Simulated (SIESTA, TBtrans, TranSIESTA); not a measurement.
# Green-function transport: 11 atomic layers of GaAs(001), As-terminated, between Pd(100) leads (relaxed at zero bias, lead layers held), part 2 of 4

Aim: how much does the transmission of 11 atomic layers of GaAs(001), As-terminated, between Pd(100) leads (relaxed at zero bias, lead layers held) hang on the level of theory, and what does each level cost? The current runs along the third cell vector; the first and last atoms are layers of the leads.

SIESTA 5.4.2, TranSIESTA 5.4.2 and TBtrans 5.4.2; PBE, numerical atomic orbitals (DZP), PseudoDojo norm-conserving files converted to PSML; other levels are named step by step (the session's first sound run).

So far. Step 2 (Relaxing the channel): The path lists 4 of the run's 5 geometries; the energy of the last one is missing from the table. From the first geometry to the last the energy changes by -0.429 eV. Step 3 (One principal layer of the lead): SIESTA lists orbital radii in bohr. The longest on the lead's atoms, 7.50 bohr, is 3.97 Å, so two such orbitals overlap up to 7.94 Å; the nearest atoms of layers two apart are 10.05 Å apart.

In doubt: a PseudoDojo file used here is known to give poor structures and forces, which bears on pressures, cells, forces and phonons.

## 4. Self-consistent junction, 0 V

This step: PBE, numerical atomic orbitals (DZP), PseudoDojo norm-conserving files converted to PSML; open system by non-equilibrium Green functions (TranSIESTA 5.4.2).

System of this step: 11 atomic layers of GaAs(001), As-terminated, between Pd(100) leads as built, then relaxed. The cell holds 37 atoms: 26 Pd, 6 As and 5 Ga. Cell: a = 3.940 Å, b = 3.940 Å, c = 41.990 Å, α = 90.0°, β = 90.0°, γ = 90.0°. Regions: left electrode layer, 8 atoms (8 Pd); scattering region, 21 atoms (10 Pd, 6 As and 5 Ga); right electrode layer, 8 atoms (8 Pd). The structure's axis is c.

Now the junction itself. A periodic cycle gives a start, then the density is found from Green functions with open boundaries, summed on a complex contour that starts below the deepest valence shell.

The input, DEV.fdf:

```
SystemLabel DEV
NumberOfAtoms 37
NumberOfSpecies 3
%block ChemicalSpeciesLabel
  1 46 Pd
  2 33 As
  3 31 Ga
%endblock ChemicalSpeciesLabel
LatticeConstant 1.0 Ang
%block LatticeVectors
  3.940000 0.000000 0.000000
  0.000000 3.940000 0.000000
  0.000000 0.000000 41.990242
%endblock LatticeVectors
AtomicCoordinatesFormat Ang
%block AtomicCoordinatesAndAtomicSpecies
  0.000000 0.000000 0.985000 1
  1.970000 1.970000 0.985000 1
  1.970000 0.000000 2.955000 1
  0.000000 1.970000 2.955000 1
  0.000000 0.000000 4.925000 1
  1.970000 1.970000 4.925000 1
  1.970000 0.000000 6.895000 1
  0.000000 1.970000 6.895000 1
  0.000000 0.000000 8.898115 1
  1.970000 1.970000 8.851780 1
  1.970000 -0.000000 10.809752 1
  0.000000 1.970000 10.937600 1
  -0.000000 -0.000000 12.484055 2
  1.970000 0.000000 14.104060 3
  1.970000 1.970000 15.587205 2
  0.000000 1.970000 17.067426 3
  -0.000000 0.000000 18.535911 2
  1.970000 0.000000 20.010206 3
  1.970000 1.970000 21.485055 2
  -0.000000 1.970000 22.953090 3
  -0.000000 0.000000 24.433216 2
  1.970000 -0.000000 25.915875 3
  1.970000 1.970000 27.535567 2
  1.970000 0.000000 29.210768 1
  0.000000 1.970000 29.082831 1
  0.000000 0.000000 31.170592 1
  1.970000 1.970000 31.123535 1
  1.970000 0.000000 33.121293 1
  -0.000000 1.970000 33.135895 1
  0.000000 0.000000 35.095242 1
  1.970000 1.970000 35.095242 1
  1.970000 0.000000 37.065242 1
  0.000000 1.970000 37.065242 1
  0.000000 0.000000 39.035242 1
  1.970000 1.970000 39.035242 1
  1.970000 0.000000 41.005242 1
  0.000000 1.970000 41.005242 1
%endblock AtomicCoordinatesAndAtomicSpecies
XC.Functional GGA
XC.Authors PBE
PAO.BasisSize DZP
PAO.EnergyShift 0.01 Ry
PAO.SplitNorm 0.15
Mesh.Cutoff 300 Ry
ElectronicTemperature 300 K
Spin non-polarized
MaxSCFIterations 200
SCF.MustConverge true
SCF.DM.Tolerance 0.002
SCF.H.Tolerance 0.03 eV
TS.SCF.DM.Tolerance 0.0001
TS.SCF.H.Tolerance 2.205e-04 Ry
SCF.Mixer.Method Pulay
SCF.Mixer.Weight 0.05
SCF.Mixer.History 10
WriteMullikenPop 1
%block kgrid.MonkhorstPack
  8 0 0 0.0
  0 8 0 0.0
  0 0 2 0.0
%endblock kgrid.MonkhorstPack
%block TS.Elecs
  Left
  Right
%endblock TS.Elecs
%block TS.Elec.Left
  HS ELEC.TSHS
  DM-init bulk
  chemical-potential Left
  semi-inf-direction -A3
  electrode-position 1
  bulk true
  Eta 0.0001 eV
  Out-of-core false
  tbt.Out-of-core false
%endblock TS.Elec.Left
%block TS.Elec.Right
  HS ELEC.TSHS
  DM-init bulk
  chemical-potential Right
  semi-inf-direction +A3
  electrode-position end -1
  bulk true
  Eta 0.0001 eV
  Out-of-core false
  tbt.Out-of-core false
%endblock TS.Elec.Right
%block TS.ChemPots
  Left
  Right
%endblock TS.ChemPots
%block TS.ChemPot.Left
  mu V/2
  contour.eq
    begin
      C-Left
      T-Left
    end
%endblock TS.ChemPot.Left
%block TS.Contour.C-Left
  part circle
  from -110.0 eV + V/2 to -10 kT + V/2
  points 40
  method g-legendre
%endblock TS.Contour.C-Left
%block TS.Contour.T-Left
  part tail
  from prev to inf
  points 10
  method g-fermi
%endblock TS.Contour.T-Left
%block TS.ChemPot.Right
  mu -V/2
  contour.eq
    begin
      C-Right
      T-Right
    end
%endblock TS.ChemPot.Right
%block TS.Contour.C-Right
  part circle
  from -110.0 eV - V/2 to -10 kT - V/2
  points 40
  method g-legendre
%endblock TS.Contour.C-Right
%block TS.Contour.T-Right
  part tail
  from prev to inf
  points 10
  method g-fermi
%endblock TS.Contour.T-Right
TS.Elecs.Neglect.Principal true
TS.Contours.Eq.Pole 2.5 eV
%block TS.Contours.nEq
  neq
%endblock TS.Contours.nEq
%block TS.Contour.nEq.neq
  part line
  from -|V|/2 - 5 kT to |V|/2 + 5 kT
  delta 0.02 eV
  method mid-rule
%endblock TS.Contour.nEq.neq
Diag.ParallelOverK true
SaveElectrostaticPotential true
DM.UseSaveDM true
SolutionMethod transiesta
TS.Voltage 0 eV
TS.SCF.dQ.Converge false
TS.Contours.nEq.Eta 0.005 eV
```

The run is started by

```console
$ OMP_NUM_THREADS=1 mpirun -n 4 siesta DEV.fdf > dzp.scf0.out
```

The program printed:

```text
[set-up: chosen lines alone; mixer, timer, moment and ruler lines and repeats of a warning are left out throughout]
                           *  WELCOME TO SIESTA  *
reinit: Reading from file DEV.fdf
reinit: System Label: DEV
Semicore shell(s) with  8 electrons included in the valence for Pd
Semicore shell(s) with 10 electrons included in the valence for As
Semicore shell(s) with 10 electrons included in the valence for Ga
# WARNING: This information might be incomplete!
siesta: System type = bulk
initatomlists: Number of atoms, orbitals, and projectors:     37   692   666
redata: Spin configuration                          = none
redata: Mesh Cutoff                                 =   300.0000 Ry
redata: Max. number of SCF Iter                     =      200
Total number of electrons:   623.000000
siesta: k-grid: Number of k-points = 77
Electrode: Left has very few k-points in the semi-infinite direction, at least 20 is recommended.
ts: Voltage                                         =    0.0000 Volts
ts: Electronic temperature                          =  300.000000 K
ts: Solution method                                 =    BTD
ts:           >> Electrodes <<
ts: >> Left
ts:   Semi-infinite direction for electrode         = negative wrt. E3
ts:   Chemical shift                                =    0.000000 eV
ts:   Electronic temperature                        =  300.000000 K
ts:   Bulk H, S in electrode region                 =    T
ts: >> Right
ts:   Semi-infinite direction for electrode         = positive wrt. E3
ts:   Chemical shift                                =    0.000000 eV
ts:   Electronic temperature                        =  300.000000 K
ts:   Bulk H, S in electrode region                 =    T
ts:            >> Residual contour <<
ts:    Number of poles                              =   16
ts:          >> Equilibrium contour <<
 Left principal cell is perfect!
 Right principal cell is perfect!
Attempting to read DM, EDM from TSDE file... Failed...
Attempting to read DM from file... Failed...
transiesta: Initialization run using siesta
InitMesh: MESH = 48 x 48 x 450 = 1036800
InitMesh: Mesh cutoff (required, used) =   300.000   317.417 Ry
[...]
iscf     Eharris(eV)        E_KS(eV)     FreeEng(eV)     dDmax    Ef(eV) dHmax(eV)
   scf:    1  -122776.274620  -123323.665713  -123323.784954  1.018410 -4.759950194.879379
   scf:    2     2169.470905   -83443.190921   -83443.276611  2.174164 -6.945553**********
   scf:    3  -121201.592229  -123373.595248  -123373.697997  2.170819 -4.428990108.642617
   scf:    4  -123527.133280  -123513.699370  -123513.814970  0.160209 -4.895256 70.918286
   scf:    5  -123493.743261  -123513.778426  -123513.894109  0.032778 -4.900491 74.654652
   scf:    6  -123523.254547  -123520.769717  -123520.887296  0.028366 -5.002151 67.191162
   scf:    7  -123547.163769  -123538.749506  -123538.869366  0.036019 -5.094841 31.612719
   scf:    8  -123537.746027  -123539.567852  -123539.692136  0.038084 -5.221078 28.991678
   scf:    9  -123541.657244  -123541.170165  -123541.296520  0.022164 -5.298778 26.484347
   scf:   10  -123542.412476  -123541.815153  -123541.941556  0.006318 -5.316528 24.628838
   scf:   11  -123520.553513  -123539.152109  -123539.279900  0.095113 -5.749288 25.574948
   scf:   12  -123540.685227  -123544.755298  -123544.885309  0.045022 -5.648531  8.693467
   scf:   13  -123545.392770  -123545.254309  -123545.383880  0.007176 -5.660270  2.478180
   scf:   14  -123545.304053  -123545.300504  -123545.430210  0.006050 -5.683059  0.520866
   scf:   15  -123545.319597  -123545.311645  -123545.441962  0.008669 -5.692622  0.443740
   scf:   16  -123545.322716  -123545.317990  -123545.448730  0.005955 -5.694434  0.510260
   scf:   17  -123545.329104  -123545.324529  -123545.456156  0.011151 -5.694467  0.423903
   scf:   18  -123545.327299  -123545.326579  -123545.458585  0.003480 -5.690671  0.116657
   scf:   19  -123545.326556  -123545.326685  -123545.458811  0.001034 -5.689597  0.088711
   scf:   20  -123545.326470  -123545.326757  -123545.458920  0.000488 -5.688896  0.137104
   scf:   21  -123545.327020  -123545.326935  -123545.459182  0.000985 -5.688622  0.126027
   scf:   22  -123545.327140  -123545.327070  -123545.459403  0.001295 -5.687552  0.057389
   scf:   23  -123545.327054  -123545.327091  -123545.459462  0.000433 -5.687659  0.064936
   scf:   24  -123545.326990  -123545.327053  -123545.459470  0.000518 -5.687695  0.086949
[... further lines left out ...]
ts-q:     0.046   142.804    -0.080   142.804    -0.047 -0.336E+03
ts-scf:    4   216663.384487   105265.352001   105265.352001397.685641 -5.688793**********
ts-q:     0.040   142.804    -0.076   142.804    -0.038 -0.336E+03
ts-scf:    5   105263.662990   105275.385255   105275.385255  0.245945 -5.688793899.100629
ts-q:     0.045   142.804    -0.076   142.804    -0.047 -0.336E+03
ts-scf:    6   105277.459946   105269.664271   105269.664271  0.237239 -5.688793**********
ts-q:     0.041   142.804    -0.067   142.804    -0.047 -0.336E+03
ts-scf:    7   105270.352823   105279.012712   105279.012712  0.160779 -5.688793182.932020
mix: Pulay -- inversion failed, > SVD [rank/size] 4 / 6
ts-q:     0.041   142.804    -0.065   142.804    -0.048 -0.336E+03
ts-scf:    8   105279.160800   105280.794373   105280.794373  0.030698 -5.688793 17.303561
ts-q:     0.041   142.804    -0.065   142.804    -0.048 -0.336E+03
ts-scf:    9   105280.807986   105280.928223   105280.928223  0.002316 -5.688793  6.335193
ts-q:     0.040   142.804    -0.065   142.804    -0.048 -0.336E+03
ts-scf:   10   105280.929457   105280.939609   105280.939609  0.000199 -5.688793  5.265436
ts-q:     0.040   142.804    -0.065   142.804    -0.048 -0.336E+03
ts-scf:   11   105280.939901   105280.941812   105280.941812  0.000040 -5.688793  4.946803
ts-q:     0.040   142.804    -0.065   142.804    -0.048 -0.336E+03
ts-scf:   12   105280.940579   105280.944328   105280.944328  0.000072 -5.688793  4.641212
ts-q:     0.041   142.804    -0.066   142.804    -0.048 -0.336E+03
ts-scf:   13   105280.845014   105279.876285   105279.876285  0.018430 -5.688793103.311160
ts-q:     0.040   142.804    -0.065   142.804    -0.048 -0.336E+03
ts-scf:   14   105279.981079   105280.969811   105280.969811  0.018932 -5.688793  0.006979
ts-q:     0.040   142.804    -0.065   142.804    -0.048 -0.336E+03
ts-scf:   15   105280.969775   105280.969821   105280.969821  0.000002 -5.688793  0.000679
SCF Convergence by DM+H criterion
max |DM_out - DM_in|         :     0.0000020055
max |H_out - H_in|      (eV) :     0.0006792993
     Q(TS) - Q(dev)          :  -336.2680419338
SCF cycle converged after 15 iterations
[...]
siesta: E_KS(eV) =           125567.4689
[...]
transiesta: Charge distribution, target =    623.00000
Total charge                  [Q]  :    286.73196
Device                        [D]  :      0.04049
Left                          [E1] :   142.80365
Left                 / device [C1] :    -0.06456
Right                         [E2] :   142.80365
Right                / device [C2] :    -0.04762
Other                         [O]  :      1.19635
Excess charge                [dQ]  : -3.36268E+02
[...]
siesta: Final energy (eV):
siesta:  Band Struct. = -282801.756503
siesta:       Kinetic =   19740.589553
siesta:       Hartree =-1498954.034676
siesta:         Edftu =       0.000000
siesta:       Eso     =       0.000000
siesta:    Ext. field =       0.000000
siesta:         Exch. =  -13336.367368
siesta:         Corr. =    -706.573220
siesta:     Bulk bias =       0.000000
siesta:   Exch.-corr. =  -14042.940589
siesta:  Ion-electron = 1531829.932421
siesta:       Ion-ion =   86993.922212
siesta:       Ekinion =       0.000000
siesta: D3 dispersion =       0.000000
siesta:         Total =  125567.468922
ts:         E-dN  =       0.000000
ts:     Band Stru =     148.310904
ts:       Kinetic =       0.937414
ts:      Ion-elec = 1531283.085459
ts:         Total =  105280.969821
siesta:         Fermi =      -5.688793
[...]
WARNING: BASIS_ENTHALPY and BASIS_HARRIS_ENTHALPY files are deprecated. They will be removed in future releases.
[...]
Job completed
Job completed
```

Run time: 34 min. Hardware: 4 MPI ranks of Arm Neoverse V2, shared host; peak memory 1.8 GiB.

The run finished; it serves as a test, and its numbers are not taken as the result.

The cycle met its tolerances with 336 electrons missing, so this case is not a sound solution and its transmission is not used. The charge balance is the check that shows it.

## 5. The junction at zero bias, case periodic cell

This step: PBE, numerical atomic orbitals (DZP), PseudoDojo norm-conserving files converted to PSML; periodic run of the junction (SIESTA 5.4.2).

Changed here: periodic cell. A periodic run needs no contour and no self-energies in its cycle; at zero bias it agrees with the open one where the leads screen well.

DEV.fdf, as its differences from that of step 4:

```diff
@@ -64,6 +64,4 @@
 SCF.MustConverge true
-SCF.DM.Tolerance 0.002
-SCF.H.Tolerance 0.03 eV
-TS.SCF.DM.Tolerance 0.0001
-TS.SCF.H.Tolerance 2.205e-04 Ry
+SCF.DM.Tolerance 0.0001
+SCF.H.Tolerance 0.001 eV
 SCF.Mixer.Method Pulay
@@ -161,5 +159,3 @@
 DM.UseSaveDM true
-SolutionMethod transiesta
-TS.Voltage 0 eV
-TS.SCF.dQ.Converge false
-TS.Contours.nEq.Eta 0.005 eV
+SolutionMethod diagon
+TS.HS.Save true
```

The run is started by

```console
$ OMP_NUM_THREADS=1 mpirun -n 4 siesta DEV.fdf > periodic.scf0.out
```

The program printed:

```text
[...]
initatomlists: Number of atoms, orbitals, and projectors:     37   692   666
siesta: k-grid: Number of k-points = 77
Attempting to read DM from file... Failed...
InitMesh: MESH = 48 x 48 x 450 = 1036800
[...]
iscf     Eharris(eV)        E_KS(eV)     FreeEng(eV)     dDmax    Ef(eV) dHmax(eV)
[...]
scf:   36  -123545.327020  -123545.327026  -123545.459570  0.000034 -4.794764  0.001635
   scf:   37  -123545.327013  -123545.327020  -123545.459570  0.000035 -4.794755  0.001704
   scf:   38  -123545.327014  -123545.327017  -123545.459570  0.000019 -4.794775  0.001415
   scf:   39  -123545.327014  -123545.327015  -123545.459570  0.000019 -4.794781  0.000809
[...]
SCF Convergence by DM+H criterion
max |DM_out - DM_in|         :     0.0000185043
max |H_out - H_in|      (eV) :     0.0008092209
SCF cycle converged after 39 iterations
siesta:         Total = -123545.327015
siesta:         Fermi =      -4.794781
Job completed
```

Elapsed: 18 min, on 4 MPI ranks; peak memory 1.8 GiB.

Counted from each run's Fermi level, the end layer's on-site energies lie 0.012 eV from those of the bulk electrode, a small step on average.

(Part 2 of 4 ends here.)

[Logs are printed without paths, hosts, clocks, repeated set-up lines and the standing remarks that a program may print on its own settings, such as how far it seeks lower states.]

[Hosts, paths, dates, database ids (printed as entryN), source tags and the programs' standing remarks are cut or masked in the printed files.]

[The hand estimate by Mott's formula is printed only where it lies within 25 % of the full integral.]
